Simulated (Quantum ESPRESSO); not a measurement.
# Dipole at the next field: 1T-IrO2, 1 layer

**Set-up.** Quantum ESPRESSO 7.5, PBE, GBRV ultrasoft; sawtooth field along the normal with dipole correction, ions clamped, threshold 1e-9 Ry; cell area 8.578 Å².

```
field (V/Å)  dipole (e Å a cell)
          0              0.00002
        0.1              0.01389
        0.2              0.02775
```

One more run was made and is withheld. What is the dipole at 0.4 V/Å, and what electrostatic thickness 4πα/A follows from the rows?

By hand: The slope is (0.02775 − (0.00002))/0.2 = 0.1386 e Å²/V, so 4πα/A = 180.95 × 0.1386/8.578 = 2.92 Å. Linear response gives p = 0.00002 + 0.1386 × (0.4) = 0.05548 e Å; a parabola through the three rows gives 0.05544.

**Check.** p = 0.05546 e Å. The line misses by 0.0 % of the induced dipole and the parabola by 0.0 %. The response is linear over this range.

**Limits.** Electrons alone respond; local and semilocal functionals tend to overscreen.

Wall times in the study that this comes from, which may hold more runs than are used here (Quantum ESPRESSO's pw.x, SCF, PBE, IrO2, 3 atoms, k-mesh 12×12×1, cutoff 40 Ry): 4 runs, 20 to 26 s each, on 4 MPI ranks of Arm Neoverse V2, shared host.

[Logs are printed without paths, hosts, clocks, repeated set-up lines and the standing remarks that a program may print on its own settings, such as how far it seeks lower states.]
